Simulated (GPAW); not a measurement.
Computed results, one entry a study. Some values are withheld and marked by numbers in brackets.

```xyz
7
Lattice="3.636 0.000 0.000 -1.818 3.149 0.000 0.000 0.000 27.556" Properties=species:S:1:pos:R:3 subject="ZrSi2P4 monolayer in an electric field" method="GPAW, PAW setups; slab in vacuum (and 2 further levels or steps)" program="GPAW 26.7.0" settings_of_one_run="mode pw, cutoff 400 eV, PBE, k mesh (9, 9), fermi-dirac smearing, smearing width 0.05 eV, nbands 200, dipole on, probe 6.8 Å, vac 9 Å" cost="10 runs, 21 min in all on 1 thread of AMD EPYC 9B45 (Zen 5), shared host (the runs of this entry)" notes="The layer’s cell and atoms come from the relaxation; spin-orbit coupling and temperature are left out." work_function_both_faces="5.58 eV" dipole_along_the_normal="-2.6e-4 e Å" induced_dipole_per_field="[1]" out_of_plane_polarisability_per_area_alpha_eps_0_a="11.5 Å"
P     0.000    0.000    9.000
Si    0.000    2.099    9.976
P     0.000    2.099   12.228
Zr    0.000    0.000   13.778
P     0.000    2.099   15.328
Si    0.000    2.099   17.580
P     0.000    0.000   18.556
```

Q: Give the missing entries.

[1] induced dipole per field (ZrSi2P4 monolayer): 0.726 e Å per V/Å. The field induces 0.726 e Å per V/Å, a polarisable thickness α/(ε0 A) of 11.5 Å beside 9.56 Å between the outermost nuclei. A perfect conductor would give the distance between its two image planes; a dielectric of thickness t gives t(1 - 1/ε).

[Logs are printed without paths, hosts, clocks, repeated set-up lines and the standing remarks that a program may print on its own settings, such as how far it seeks lower states.]

[Hosts, paths, dates, database ids (printed as entryN), source tags and the programs' standing remarks are cut or masked in the printed files.]
